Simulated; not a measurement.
# What other settings do to the phonons of HgSe (model cell, started as layered BN type)

Wanted: the effect of changed and faulty phonon settings on HgSe (model cell, started as layered BN type).

Main program and level: unnamed code; DFT PBE, scalar-relativistic, plane waves, PAW; PAW set soft_1.

The structure was built from a prototype and need not be the compound's stable phase.

### Step 1. Starting point

It takes space group P6_3/mmc (No. 194, hexagonal). Conventional cell: a = 4.584 Å, b = 4.584 Å, c = 6.682 Å, α = 90.00°, β = 90.00°, γ = 120.00°. Nearest to Hg lie 3 Se at 2.65 Å. Se has 3 Hg at 2.65 Å nearest. Farther neighbours and most contacts between anions are not listed.

Coordinates:

```cif
data_structure
_symmetry_space_group_name_H-M 'P6_3/mmc'
_symmetry_Int_Tables_number 194
_cell_length_a 4.5842
_cell_length_b 4.5842
_cell_length_c 6.6817
_cell_angle_alpha 90.000
_cell_angle_beta 90.000
_cell_angle_gamma 120.000
_cell_volume 121.60
loop_
_atom_site_label
_atom_site_type_symbol
_atom_site_symmetry_multiplicity
_atom_site_Wyckoff_symbol
_atom_site_fract_x
_atom_site_fract_y
_atom_site_fract_z
_atom_site_occupancy
Hg1 Hg 2 c 0.33333 0.66667 0.25000 1
Se1 Se 2 d 0.66667 0.33333 0.25000 1
```

### Step 2. Zone-centre response

The cell comes from relaxations at this level that are not shown. The zone centre comes first: it holds the modes that light can see, as far as symmetry allows. No field response is asked, since the mesh shows no gap.

Input file input.yaml:

```yaml
crystal:
  lattice:
    - [4.5841897123, 0.0, 0.0]
    - [-2.2920948562, 3.9700247466, 0.0]
    - [0.0, 0.0, 6.681726602]
  atoms:
    - { symbol: Hg, position: [0.3333333333, 0.6666666667, 0.25] }
    - { symbol: Hg, position: [0.6666666667, 0.3333333333, 0.75] }
    - { symbol: Se, position: [0.6666666667, 0.3333333333, 0.25] }
    - { symbol: Se, position: [0.3333333333, 0.6666666667, 0.75] }
kpoints:
  mp_grid: { grid: [12, 12, 6] }
hamiltonian:
  xc: pbe
  pseudopotentials: { kind: paw, paw: { folder: soft_1 } }
scf:
  occupations: { method: methfessel_paxton, width: 0.2 }
output:
  eigenvalues: true
phonons:
  method: dfpt
```

Run with:

```bash
> dft run input.yaml --threads 4 --pin off --max-ram 10240MiB --backend cpu --events-out ev --progress --plain --runs-dir out
```

Numbers of over 12 decimals in the logs are rounded to 6 here.

The program printed:

```text
zone centre: on kpoints.mp_grid the ground state, and the responses unless they are solved on pairs of k-points, stand on 172 of the mesh's 864 k-points, reduced under 4 symmetry operations, with k and −k counted as one. Each operation leaves every solved displacement unchanged or reverses it
Engine: dft, aarch64-unknown-linux-gnu
Pseudopotentials: kind: paw
Pseudopotential: Hg, paw, valence charge 20, recommended cutoff 420 eV (normal), soft_1/Hg.paw
Pseudopotential: Se, paw, valence charge 16, recommended cutoff 420 eV (normal), soft_1/Se.paw
Functional definition: PBE
  parameter kappa = 0.804
  parameter beta = 0.066725
  exchange = pbe_x(kappa = kappa, mu = beta*pi^2/3)
  correlation = pbe_c(beta = beta)
Crystal: 4 atoms, lattice volume = 121.603 Å³
Basis set: ecut = 420 eV, 2393 PW (Γ), exchange–correlation on 64×64×96 points (8 copies of the dense FFT grid, shifted against one another)
Bands: 44, of which v1, the nominal top of the filled ones, is band 36 counted from 1 (35 counted from 0)
Symmetry: 24 space group operations
k-points: 172 of 864 (irreducible under 4 space group operations, time reversal used)
Non-local potential: Hg, projectors of the file, l = 0: 3, l = 1: 2, l = 2: 2, l = 3: 1
Non-local potential: Se, projectors of the file, l = 0: 2, l = 1: 2, l = 2: 3, l = 3: 1
PAW form: soft (Blöchl's): semilocal exchange-correlation on the pseudo side does not see the compensation charge
PAW one-centre angular grid: Hg, 590 points (default); XC on 64 Gauss nodes
PAW one-centre angular grid: Se, 590 points (default); XC on 64 Gauss nodes
Initial density: superposition of atomic densities (chi_scale 0.1, normalization cell, long waves kept (reshape's long-wave potential 0.00 eV rms))
Initial wavefunctions: pseudopotential atomic-orbital guess
Functional: x = pbe(κ = 0.804, μ = 0.219515), c = pbe(β = 0.066725)
SCF iter   1: F=—  HF=-38570.013872 eV  |F-HF|=—  |Δ(HF+E_count)|=         —  Δρ=3.03e-2  dr2=8.57e-1  ethr=3.10e-3  ⟨swp⟩=6.9  Hψ=28057  notcnv=0
preconditioner: auto → LDOS  [metal: Δε(μ)=0.054 eV  Ē_g=11.038 eV  σ=0.200 eV  W_gap=0.23  n_scr=34 (ndim 8)  ℏωp=20.2 eV  f_vac=0.180  D(μ)=1.29/eV (n_scr^D=2)  β→1.0]
SCF iter   2: F=—  HF=-38569.841545 eV  |F-HF|=—  |Δ(HF+E_count)|=   1.72e-1  S|Δr|=    0.00e0  Δρ=1.67e-2  dr2=3.74e-1  ethr=1.19e-3  ⟨swp⟩=2.6  Hψ=15921  notcnv=0  defer=456
SCF iter   3: F=—  HF=-38569.712884 eV  |F-HF|=—  |Δ(HF+E_count)|=   1.29e-1  S|Δr|=    0.00e0  Δρ=2.27e-3  dr2=4.08e-3  ethr=5.19e-4  ⟨swp⟩=3.0  Hψ=16062  notcnv=0  defer=452
SCF iter   4: F=—  HF=-38569.712016 eV  |F-HF|=—  |Δ(HF+E_count)|=   8.69e-4  S|Δr|=    0.00e0  Δρ=4.04e-4  dr2=1.43e-4  ethr=5.67e-6  ⟨swp⟩=2.0  Hψ=13311  notcnv=0  defer=452
SCF iter   5: F=—  HF=-38569.712005 eV  |F-HF|=—  |Δ(HF+E_count)|=   1.09e-5  S|Δr|=    0.00e0  Δρ=8.52e-5  dr2=4.65e-6  ethr=1.99e-7  ⟨swp⟩=2.0  Hψ=11935  notcnv=0  defer=452
SCF iter   6: F=—  HF=-38569.712011 eV  |F-HF|=—  |Δ(HF+E_count)|=   5.91e-6  S|Δr|=    0.00e0  Δρ=3.28e-5  dr2=9.35e-7  ethr=6.45e-9  ⟨swp⟩=2.0  Hψ=12396  notcnv=0  defer=452
SCF iter   7: F=—  HF=-38569.712011 eV  |F-HF|=—  |Δ(HF+E_count)|=   9.35e-8  S|Δr|=    0.00e0  Δρ=7.95e-6  dr2=5.20e-8  ethr=1.30e-9  ⟨swp⟩=2.0  Hψ=13022  notcnv=0  defer=452
SCF iter   8: F=—  HF=-38569.712011 eV  |F-HF|=—  |Δ(HF+E_count)|=   9.44e-8  S|Δr|=    0.00e0  Δρ=1.23e-6  dr2=1.10e-9  ethr=7.23e-11  ⟨swp⟩=2.1  Hψ=11564  notcnv=0  defer=452
SCF iter   9: F=-38569.712011 eV  HF=-38569.712011 eV  |F-HF|=2.18e-11  |Δ(HF+E_count)|=   2.68e-9  S|Δr|=    0.00e0  Δρ=1.04e-7  dr2=5.98e-12  ethr=1.00e-12  ⟨swp⟩=10.7  Hψ=48613  notcnv=0
SCF 1 converged in 9 iterations: F = -38569.712011 eV  dr2 = 5.98e-12
  greatest PAW one-centre occupation: 1.000 electrons in one spin orbital (limit 2), on the Hg atom at site 1 (counted from 0), in its partial waves of l = 0
DFPT response loops at Γ: preconditioner auto → none (partly filled bands, converged f_vac=0.189); β = 0.50; Broyden in place of MSR1
SCF converged after 9 iterations
Stability not checked: this state was not tested for a lower state beside it, because cold or Methfessel-Paxton smearing, or corrected tetrahedra, fill the levels in a way that the test cannot read (fill_not_monotonic; see scf.lower_state_search)
Free energy (F): -38569.712011 eV
Harris-Foulkes:  -38569.712011 eV  (|F-HF|=2.18e-11)
Internal energy: -38569.722117 eV  (E = F + TS)
E sigma→0 (E₀):  -38569.714537 eV
Entropy (-TS):   0.010106 eV (2.526 meV/atom)
Fermi energy:    7.222458 eV
Step filling:    the computed levels leave a gap of 0.0381 eV = 0.2 smearing widths at the electron count; against every level under it full and every level over it empty, smearing changes F+E_penalty+E_count by +6.522 meV and its σ→0 estimate by +3.996 meV
--- Per-component energies (eV) ---
  E_band       = -1823.174617
  E_kinetic    = 1368.517399
  E_local      = -12315.756033  (includes V_loc(G=0)·N_el)
  E_nonlocal   = -541.902187
  E_hartree    = 5815.005418
  E_xc         = -588.560699
  E_vxc        = -676.739276  (∫ρ·V_xc dr)
  E_paw        = -24174.849690  (= ΣΔE_a)
  E_vpaw       = -1287.305591  (= ΣTr[D̂ρ^β])
  E_aug_tail   = 0.000202  (compensation charges beyond the density's cutoff)
  E_ewald      = -8132.176526
  E_smearing   = 0.010106  (= −TS)
  E_closure    = -0.000000  (closes the sum)
  Σ components = -38569.712011   (vs F -38569.712011, Δ=0.00e0)
--- Band table (eV; the first three rows and the last of 172) ---
  k-point 0: bands = [... 32 lower, 6.3482, 6.6476, 6.6476, 7.0619, 7.2352, 7.2352, 12.7072, 12.7072, ... 4 higher]
  k-point 1: bands = [... 32 lower, 6.4793, 6.6887, 6.6887, 7.1986, 7.1986, 7.5252, 12.7123, 12.7123, ... 4 higher]
  k-point 2: bands = [... 32 lower, 6.8001, 6.8001, 7.0461, 7.0958, 7.0958, 7.9626, 12.7695, 12.7695, ... 4 higher]
  k-point 171: bands = [... 32 lower, 4.9697, 4.9697, 7.0344, 7.0344, 10.6030, 10.6030, 11.2896, 11.2896, ... 4 higher]
--- Phonons (Γ-DFPT): 4 representative perturbations + reference, on 172 of 864 k-points (Σ response iterations 12) ---
  k mesh reduced under 4 symmetry operations, with k and −k counted as one. Each operation leaves every solved displacement unchanged or reverses it
  ASR residual: 5.612e-5 → 0.000e0 eV/Å²; symmetrization residual: 2.134e-5 eV/Å²
  ASR residual per site (eV/Å²): 5.61e-5 5.61e-5 3.67e-5 3.67e-5
  Γ frequencies (cm⁻¹): -86.29 -25.11 0.00 0.00 0.00 29.52 29.52 41.56 135.89 135.89 137.67 137.67
  non-analytic LO–TO correction: not included (Born effective charges unavailable; polar crystals: no LO–TO splitting at Γ)
```

Run time: 94 s. Hardware: 4 threads of Arm Neoverse V2, shared host; peak memory 2.4 GiB; 5.9 min of CPU time.

Numbers from this step:

```
volume per atom                                         : 30.40 Å³
gap on the k-mesh                                       : 0 eV
sum-rule residual before enforcement                    : 5.61e-5 eV/Å²
point group                                             : 6/mmm
highest optical mode at the zone centre (no LO-TO term) : 137.7 cm⁻¹
lowest optical zone-centre mode                         : -86.29 cm⁻¹
```

Patterns of degenerate modes are one choice out of their space. The modes at Γ (shares of kinetic energy by element, %) (negative means imaginary):

| mode | frequency (cm⁻¹) | symmetry | Hg % | Se % |
| --- | --- | --- | --- | --- |
| 1 | -86.3 | A2u | 28 | 72 |
| 2 | -25.1 | B1g | 76 | 24 |
| 3 | 0.0 | acoustic | 72 | 28 |
| 4 | 0.0 | acoustic | 72 | 28 |
| 5 | 0.0 | acoustic | 72 | 28 |
| 6 | 29.5 | E2g | 75 | 25 |
| 7 | 29.5 | E2g | 75 | 25 |
| 8 | 41.6 | B1g | 24 | 76 |
| 9 | 135.9 | E1u | 28 | 72 |
| 10 | 135.9 | E1u | 28 | 72 |
| 11 | 137.7 | E2g | 25 | 75 |
| 12 | 137.7 | E2g | 25 | 75 |

Displacements in mode 1 (-86.3 cm⁻¹), the largest set to 1:
```
Hg1  0.00  0.00 -0.39
Hg2  0.00  0.00 -0.39
Se3  0.00  0.00  1.00
Se4  0.00  0.00  1.00
```

Displacements in mode 8 (41.6 cm⁻¹), the largest set to 1:
```
Hg1  0.00  0.00  0.35
Hg2  0.00  0.00 -0.35
Se3  0.00  0.00  1.00
Se4  0.00  0.00 -1.00
```

Before it was imposed, the acoustic sum rule was missed by 5.6e-5 eV/Å². Small misses are needed for a sound result but don't prove that mesh and cutoff are converged. The lowest optical mode is imaginary, 86.3i cm⁻¹, so the energy falls along it.

### Step 3. Phonons on a q mesh

Stability and thermal properties need the whole zone. Linear response on a 3×3×2 q mesh gives force constants as far as a supercell of that size would.

input.yaml: that of step 2 with these lines changed.

```diff
@@ -21 +21,9 @@
   method: dfpt
+  qmesh: [3, 3, 2]
+  temperatures: { t_max: 1000, t_step: 50 }
+  qpath:
+    path:
+      - [[0.0, 0.0, 0.0], [0.5, 0.0, 0.0], [0.33333333, 0.33333333, 0.0], [0.0, 0.0, 0.0], [0.0, 0.0, 0.5], [0.5, 0.0, 0.5], [0.33333333, 0.33333333, 0.5], [0.0, 0.0, 0.5]]
+      - [[0.5, 0.0, 0.5], [0.5, 0.0, 0.0]]
+      - [[0.33333333, 0.33333333, 0.5], [0.33333333, 0.33333333, 0.0]]
+    npoints: 10
```

The program printed:

```text
Warning: phonons: the dynamical matrix that this run interpolates holds no multipole term above the dipole-dipole one, and a site of this crystal is no centre of inversion, so its interpolated transverse optical and acoustic branches and sound speeds can stay off near Gamma, and the density of states and the thermodynamics with them. What a run solves at a wave vector of phonons.qpoints, Gamma apart, where the deck admits one, is free of this, and under fd what a larger phonons.supercell samples
[...]
Crystal: 4 atoms, lattice volume = 121.603 Å³
Basis set: ecut = 420 eV, 2393 PW (Γ), exchange–correlation on 64×64×96 points (8 copies of the dense FFT grid, shifted against one another)
Bands: 44, of which v1, the nominal top of the filled ones, is band 36 counted from 1 (35 counted from 0)
Symmetry: 24 space group operations
k-points: 76 of 864
[...]
SCF iter   1: F=—  HF=-38570.013914 eV  |F-HF|=—  |Δ(HF+E_count)|=         —  Δρ=3.03e-2  dr2=8.58e-1  ethr=3.10e-3  ⟨swp⟩=6.9  Hψ=12380  notcnv=0
[...]
SCF iter   9: F=-38569.712011 eV  HF=-38569.712011 eV  |F-HF|=3.64e-11  |Δ(HF+E_count)|=   2.84e-9  S|Δr|=    0.00e0  Δρ=1.06e-7  dr2=6.20e-12  ethr=1.00e-12  ⟨swp⟩=10.6  Hψ=21457  notcnv=0
SCF 1 converged in 9 iterations: F = -38569.712011 eV  dr2 = 6.20e-12
[...]
iter 1 solved again at ethr=2.02e-7 eV; its pass at ethr=3.10e-3 eV (dr2=1.45e-4 eV) is discarded
SCF iter   1: F=—  HF=-38569.712009 eV  |F-HF|=—  |Δ(HF+E_count)|=         —  Δρ=2.94e-7  dr2=6.28e-11  ethr=2.02e-7  ⟨swp⟩=3.0  Hψ=21800  notcnv=0
eigensolver tolerance schedule: the retry pair's looser diagonalisation over-reported the residual by 2313290.88 of it (diagonalisation noise at an unbounded share of the residual, at the tolerance the schedule requests for it); recorded, not acted on — ethr = c·dr2/N_el stays at c = 1.0e-1
[...]
SCF iter   2: F=—  HF=-38569.712011 eV  |F-HF|=—  |Δ(HF+E_count)|=   2.37e-6  S|Δr|=    0.00e0  Δρ=3.19e-7  dr2=8.23e-11  ethr=1.00e-12  ⟨swp⟩=3.8  Hψ=9458  notcnv=0
[...]
SCF iter   4: F=-38569.712011 eV  HF=-38569.712011 eV  |F-HF|=0.00e0  |Δ(HF+E_count)|=  7.28e-12  S|Δr|=    0.00e0  Δρ=7.55e-8  dr2=4.51e-12  ethr=1.00e-12  ⟨swp⟩=4.7  Hψ=8641  notcnv=0
SCF 2 converged in 4 iterations: F = -38569.712011 eV  dr2 = 4.51e-12
phonons: the bands overlap, so this run is a metal and interpolates without the dipole-dipole term. If the crystal is really an insulator or semiconductor, its LO-TO splitting is missing
NSCF: frozen V_eff on 76 k-points
[...]
DFPT response loops at q = (0, 0, 0) (fractional): preconditioner auto → none (partly filled bands, converged f_vac=0.189); β = 0.50; Broyden in place of MSR1
[...]
SCF converged after 9 iterations
[...]
Free energy (F): -38569.712011 eV
[...]
Internal energy: -38569.722117 eV  (E = F + TS)
E sigma→0 (E₀):  -38569.714537 eV
Entropy (-TS):   0.010106 eV (2.526 meV/atom)
Fermi energy:    7.222458 eV
[...]
--- Band table (eV; the first three rows and the last of 76) ---
  k-point 0: bands = [... 32 lower, 6.3482, 6.6476, 6.6476, 7.0619, 7.2352, 7.2352, 12.7072, 12.7072, ... 4 higher]
  k-point 1: bands = [... 32 lower, 6.4793, 6.6887, 6.6887, 7.1986, 7.1986, 7.5252, 12.7123, 12.7123, ... 4 higher]
  k-point 2: bands = [... 32 lower, 6.8001, 6.8001, 7.0461, 7.0958, 7.0958, 7.9626, 12.7695, 12.7695, ... 4 higher]
  k-point 75: bands = [... 32 lower, 4.5659, 4.5659, 7.1605, 7.1605, 11.0698, 11.0698, 11.1962, 11.1962, ... 4 higher]
--- Phonons (Γ-DFPT): 4 representative perturbations + reference (Σ response iterations 12) ---
  ASR residual: 5.632e-5 → 0.000e0 eV/Å²; symmetrization residual: 2.139e-5 eV/Å²
  ASR residual per site (eV/Å²): 5.63e-5 5.63e-5 5.06e-5 5.06e-5
[...]
--- Phonons (arbitrary-q DFPT): 6 irreducible q on the 3×3×2 mesh ---
  q = [0.0000, 0.0000, 0.0000] (star 1, of the zone-centre solve; hermiticity 1.06e-5, symmetrization 4.30e-10): -86.29 -25.10 -0.00 -0.00 0.00 29.52 29.52 41.56 135.89 135.89 137.67 137.67
  q = [0.0000, 0.0000, -0.5000] (star 1, 4 solved perturbations in 496 linear systems a pass and spin channel, the states on 172 of 864 k-point pairs; hermiticity 1.42e-5, symmetrization 4.53e-9): -2.84 -2.84 21.66 21.66 21.66 21.66 37.88 37.88 136.69 136.69 136.69 136.69
  q = [0.0000, 0.3333, 0.0000] (star 6, 6 solved perturbations on 312 of 864 k-point pairs; hermiticity 4.16e-6, symmetrization 3.26e-10): -73.78 -19.67 11.97 25.22 29.61 30.13 76.22 79.97 161.22 167.68 170.23 172.64
[...]
sum rule: each row above includes the acoustic sum rule's correction from the zone centre's row sums; it moved no ω² by more than (0.42 cm⁻¹)²
  mesh force constants: q→R imaginary residual 0.00e0; ASR residual 5.632e-5 → 0.000e0 eV/Å²; symmetrization residual 1.155e-14 eV/Å²
  interpolated dispersion: 93 rows × 12 modes
  density of states and harmonic sums: on the 18×18×10 q-mesh, interpolated from the force constants of a 3×3×2 supercell (no non-analytic term)
  largest difference from the sums on the solved wave vectors: F 1.08e-1 eV, S 1.34e-4 and C_V 2.64e-5 eV/K
  zero-point energy: 0.056388 eV/cell   skipped modes (ω ≤ 0): 418, of them read as no rigid motion or as one in doubt: 415 (1.862e0 modes/cell left out, lowest -86.29 cm⁻¹)   left out of the sums: 1.55e-1 of the cell's modes: C_V's classical limit lies that fraction below 3 k_B per atom; for a crystal, a wire or a layer, F and S can be off by more, and a phonons.interpolated_qmesh denser along its periods is the remedy for the sampling
```

It took 12 min on 4 threads; peak memory 3.4 GiB.

Numbers from this step:

- sum-rule residual before enforcement: 5.63e-5 eV/Å²
- lowest frequency on the path: -86.29 cm⁻¹
- highest frequency on the path or at a solved wavevector: 194.3 cm⁻¹
- lowest mode on the q mesh (acoustic modes at Γ apart): -86.29 cm⁻¹

Frequencies (cm⁻¹) solved at each irreducible wavevector; negative means imaginary. Frequencies by wavevector, by row:

| q in reciprocal lattice units | star | mode 1 | mode 2 | mode 3 | mode 4 | mode 10 | mode 11 | mode 12 |
| --- | --- | --- | --- | --- | --- | --- | --- | --- |
| 0 0 0 | 1 | -86.3 | -25.1 | 0 | 0 | 135.9 | 137.7 | 137.7 |
| 0 0 -0.5 | 1 | -2.8 | -2.8 | 21.7 | 21.7 | 136.7 | 136.7 | 136.7 |
| 0 0.3333 0 | 6 | -73.8 | -19.7 | 12 | 25.2 | 167.7 | 170.2 | 172.6 |
| 0 0.3333 -0.5 | 6 | -40.8 | -40.8 | 17.2 | 17.2 | 166.1 | 169.9 | 169.9 |
| 0.3333 0.3333 0 | 2 | -51.6 | -51.6 | 9.8 | 28.6 | 161 | 182.7 | 194.3 |
| 0.3333 0.3333 -0.5 | 2 | -51.9 | -51.9 | 17.9 | 17.9 | 160.5 | 189.3 | 189.3 |

Symmetry leaves 6 wavevectors to solve. The lowest mode among them, the acoustic zeros apart, lies at Γ and is imaginary, 86.3i cm⁻¹, so the energy falls along it.

(Continued in part 2 of 2.)

[Logs are printed without paths, hosts, clocks, repeated set-up lines and the standing remarks that a program may print on its own settings, such as how far it seeks lower states.]

[Hosts, paths, dates, database ids (printed as entryN), source tags and the programs' standing remarks are cut or masked in the printed files.]
